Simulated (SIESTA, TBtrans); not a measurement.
# Transport through 3 layers of Ni in Cu(100), on the host's in-plane sites (relaxed at zero bias, lead layers held), part 2 of 2

Which level of theory is enough for the transmission of 3 layers of Ni in Cu(100), on the host's in-plane sites (relaxed at zero bias, lead layers held)? The current runs along the third cell vector; the first and last atoms are layers of the leads.

SIESTA 5.4.2 and TBtrans 5.4.2; PBE, numerical atomic orbitals (DZP), PseudoDojo norm-conserving files converted to PSML; other levels are named step by step (the session's first sound run).

So far, conductance (G₀): step 5 (transmission at zero bias, case PBE, DZP, periodic) 0.637.

In doubt: a PseudoDojo file used here is known to give poor structures and forces (steps 6, 7), which bears on pressures, cells, forces and phonons.

### 6. The junction at zero bias, case basis SZP

This step: PBE, numerical atomic orbitals (SZP), PseudoDojo norm-conserving files converted to PSML; periodic run of the junction (SIESTA 5.4.2).

Changed here: basis SZP. A smaller basis is cheaper as a rule and a larger one more complete; the conductance shows what that is worth. The electrode was run again at this level first.

The input, DEV.fdf:

```
SystemLabel DEV
NumberOfAtoms 16
NumberOfSpecies 2
%block ChemicalSpeciesLabel
  1 29 Cu
  2 28 Ni
%endblock ChemicalSpeciesLabel
LatticeConstant 1.0 Ang
%block LatticeVectors
  2.573869 0.000000 0.000000
  0.000000 2.573869 0.000000
  0.000000 0.000000 28.597607
%endblock LatticeVectors
AtomicCoordinatesFormat Ang
%block AtomicCoordinatesAndAtomicSpecies
  0.000000 0.000000 0.910000 1
  1.286934 1.286934 2.730000 1
  0.000000 0.000000 4.550000 1
  1.286934 1.286934 6.370000 1
  -0.000000 -0.000000 8.197187 1
  1.286934 1.286934 9.980935 1
  -0.000000 -0.000000 11.739713 2
  1.286934 1.286934 13.390673 2
  -0.000000 -0.000000 15.036619 2
  1.286934 1.286934 16.795898 1
  -0.000000 -0.000000 18.579275 1
  1.286922 1.286922 20.403825 1
  0.000000 0.000000 22.227607 1
  1.286934 1.286934 24.047607 1
  0.000000 0.000000 25.867607 1
  1.286934 1.286934 27.687607 1
%endblock AtomicCoordinatesAndAtomicSpecies
%block DM.InitSpin
  7 0.70
  8 0.70
  9 0.70
%endblock DM.InitSpin
XC.Functional GGA
XC.Authors PBE
PAO.BasisSize SZP
PAO.EnergyShift 0.01 Ry
PAO.SplitNorm 0.15
Mesh.Cutoff 300 Ry
ElectronicTemperature 300 K
Spin polarized
MaxSCFIterations 200
SCF.MustConverge true
SCF.DM.Tolerance 0.0001
SCF.H.Tolerance 0.001 eV
SCF.Mixer.Method Pulay
SCF.Mixer.Weight 0.05
SCF.Mixer.History 10
WriteMullikenPop 1
%block kgrid.MonkhorstPack
  10 0 0 0.0
  0 10 0 0.0
  0 0 2 0.0
%endblock kgrid.MonkhorstPack
%block TS.Elecs
  Left
  Right
%endblock TS.Elecs
%block TS.Elec.Left
  HS ELEC.TSHS
  DM-init bulk
  chemical-potential Left
  semi-inf-direction -A3
  electrode-position 1
  bulk true
  Eta 0.0001 eV
  Out-of-core true
  tbt.Out-of-core false
%endblock TS.Elec.Left
%block TS.Elec.Right
  HS ELEC.TSHS
  DM-init bulk
  chemical-potential Right
  semi-inf-direction +A3
  electrode-position end -1
  bulk true
  Eta 0.0001 eV
  Out-of-core true
  tbt.Out-of-core false
%endblock TS.Elec.Right
%block TS.ChemPots
  Left
  Right
%endblock TS.ChemPots
%block TS.ChemPot.Left
  mu V/2
  contour.eq
    begin
      C-Left
      T-Left
    end
%endblock TS.ChemPot.Left
%block TS.Contour.C-Left
  part circle
  from -130.0 eV + V/2 to -10 kT + V/2
  points 40
  method g-legendre
%endblock TS.Contour.C-Left
%block TS.Contour.T-Left
  part tail
  from prev to inf
  points 10
  method g-fermi
%endblock TS.Contour.T-Left
%block TS.ChemPot.Right
  mu -V/2
  contour.eq
    begin
      C-Right
      T-Right
    end
%endblock TS.ChemPot.Right
%block TS.Contour.C-Right
  part circle
  from -130.0 eV - V/2 to -10 kT - V/2
  points 40
  method g-legendre
%endblock TS.Contour.C-Right
%block TS.Contour.T-Right
  part tail
  from prev to inf
  points 10
  method g-fermi
%endblock TS.Contour.T-Right
TS.Elecs.Neglect.Principal true
TS.Contours.Eq.Pole 2.5 eV
%block TS.Contours.nEq
  neq
%endblock TS.Contours.nEq
%block TS.Contour.nEq.neq
  part line
  from -|V|/2 - 5 kT to |V|/2 + 5 kT
  delta 0.02 eV
  method mid-rule
%endblock TS.Contour.nEq.neq
Diag.ParallelOverK true
SaveElectrostaticPotential true
DM.UseSaveDM true
SolutionMethod diagon
TS.HS.Save true
```

The run is started by

```bash
$ OMP_NUM_THREADS=1 mpirun -n 4 siesta DEV.fdf > szp.scf0.out
```

Wall time 2.3 min (4 MPI ranks of Arm Neoverse V1, shared host); peak memory 0.83 GiB.

Numbers from this step:

```
free energy  : -80746.0778 eV
Fermi energy : -1.484 eV
orbitals     : 208
```

Mulliken moment by atom:

```
atom  Mulliken moment (μB)
 Cu1                 0.005
 Cu2                 0.004
 Cu3                 0.004
 Cu4                 0.001
 Cu5                -0.001
 Cu6                -0.029
 Ni7                 0.590
 Ni8                 0.703
 Ni9                 0.591
Cu10                -0.029
Cu11                -0.001
Cu12                 0.001
Cu13                 0.003
Cu14                 0.004
Cu15                 0.005
Cu16                 0.005
```

The largest force on an atom between the electrode layers is 0.39 eV/Å.

### 7. Transmission at zero bias, case basis SZP

This step: PBE, numerical atomic orbitals (SZP), PseudoDojo norm-conserving files converted to PSML; Hamiltonian of the periodic cell between leads' self-energies (TBtrans 5.4.2).

The input, TBT.fdf:

```
TS.Voltage 0 eV
TBT.HS DEV.TSHS
%block TBT.k
  20 0 0 0.0
  0 20 0 0.0
  0 0 1 0.0
%endblock TBT.k
%block TBT.Contour.line
  from -1.02 eV to 1.02 eV
  delta 0.04 eV
  method mid-rule
%endblock TBT.Contour.line
TBT.T.Bulk true
TBT.DOS.Gf true
TBT.T.Eig 0
TBT.Elecs.Eta 0.0001 eV
%include DEV.fdf
```

The run is started by

```bash
$ OMP_NUM_THREADS=1 mpirun -n 4 tbtrans TBT.fdf > szp.tbt0.out
```

Elapsed: 98 s, on 4 MPI ranks; peak memory 0.25 GiB.

This step gave:

```
transmission of spin up   : 0.8308
transmission of spin down : 0.4696
open channels, spin up    : 0.9121
open channels, spin down  : 0.9121
conductance               : 0.6534 G₀
conductance per area      : 7.64e14 S/m²
```

Each spin. Table of transmission by energy, zero at the Fermi level:

```
energy (eV)     up   down
     -1.000  0.434  0.284
     -0.920  0.521  0.292
     -0.800  0.579  0.308
     -0.720  0.498  0.335
     -0.600  0.566  0.437
     -0.520  0.671  0.507
     -0.440  0.732  0.528
     -0.320  0.753  0.560
     -0.240  0.757  0.585
     -0.160  0.763  0.565
     -0.040  0.812  0.490
      0.000  0.831  0.470
      0.040  0.845  0.465
      0.160  0.863  0.517
      0.240  0.867  0.722
      0.320  0.870  0.739
      0.440  0.889  0.768
      0.520  0.892  0.820
      0.600  0.896  0.861
      0.720  0.886  0.850
      0.800  0.873  0.836
      0.920  0.898  0.845
      1.000  0.912  0.857
```

The conductance is 0.653 G0, 2.6 % over that of the case PBE, DZP, periodic. Per area that is a resistance of 0.00131 Ω µm².

### 8. Levels compared

This step: transmission of one junction over levels of basis, functional and code, with cost (SIESTA post-processed).

The levels are set side by side. They share one geometry, unless a row names other leads, so they differ by the settings that each row names.

Times from shared hosts. Ladder, by row:

```
             level  program  T at E_F, sum over listed spins  conductance (G0)  r.m.s. of T(E) from the first row  core-minutes, all zero-bias steps
PBE, DZP, periodic  TBtrans                            1.253            0.6369                                  0                              40.19
         basis SZP  TBtrans                              1.3            0.6534                            0.04172                              16.76
```

1e-10 stands for smaller values and for energies where a level's lead has no channel. The transmission by energy, zero at the Fermi level:

```
energy (eV)  PBE, DZP, periodic  basis SZP
     -1.000               0.717      0.718
     -0.920               0.873      0.812
     -0.880               0.913      0.822
     -0.800               0.979      0.886
     -0.720               0.919      0.833
     -0.640               0.954      0.889
     -0.600                1.02       1.00
     -0.520                1.19       1.18
     -0.440                1.20       1.26
     -0.360                1.30       1.30
     -0.320                1.31       1.31
     -0.240                1.38       1.34
     -0.160                1.33       1.33
     -0.120                1.33       1.29
     -0.040                1.27       1.30
      0.000                1.25       1.30
      0.040                1.29       1.31
      0.120                1.35       1.33
      0.160                1.40       1.38
      0.240                1.60       1.59
      0.320                1.62       1.61
      0.360                1.64       1.63
      0.440                1.65       1.66
      0.520                1.68       1.71
      0.600                1.72       1.76
      0.640                1.72       1.74
      0.720                1.72       1.74
      0.800                1.69       1.71
      0.880                1.72       1.72
      0.920                1.73       1.74
      1.000                1.75       1.77
```

### 9. Outcome

| Property | Result |
| --- | --- |
| conductance, PBE, DZP, periodic | 0.637 G₀ |
| conductance, basis SZP | 0.653 G₀ |
| largest force component left on a free atom in the relaxation shown, at its settings | 0.0792 eV/Å |

In words: The conductance is 0.637 G0 by PBE, DZP, periodic and spans 0.637 (PBE, DZP, periodic) to 0.653 G0 (basis SZP) over the 2 levels of the ladder counted here; side tests aren't counted. So the choice hardly matters here. In the case PBE, DZP, periodic the junction passes 71 % of what the lead's channels allow. Its spin polarisation (up − down)/(up + down) at the Fermi level is 24 %, and it runs from 19 to 27 % within 0.08 eV. Among rungs that give a conductance the cost spans 17 to 40 core-minutes on shared hosts, where costs within about 30 % count as alike and the number of cycles enters too; among the ladder's rungs the cheapest within 10 % of the conductance by PBE, DZP, periodic is basis SZP, a match at the Fermi level that need not hold over the whole curve. The transverse mesh and the energy step were not refined, so the conductance is not shown to be converged. The film keeps the host's in-plane lattice and layer stacking, a strained phase that need not be stable. Of the session's 8 records, 1 is not shown: repeated electrode runs and relaxations, cycles of the same form as earlier ones, some side tests of settings, or summaries that rest on unsound runs.

[Logs are printed without paths, hosts, clocks, repeated set-up lines and the standing remarks that a program may print on its own settings, such as how far it seeks lower states.]

[Hosts, paths, dates, database ids (printed as entryN), source tags and the programs' standing remarks are cut or masked in the printed files.]
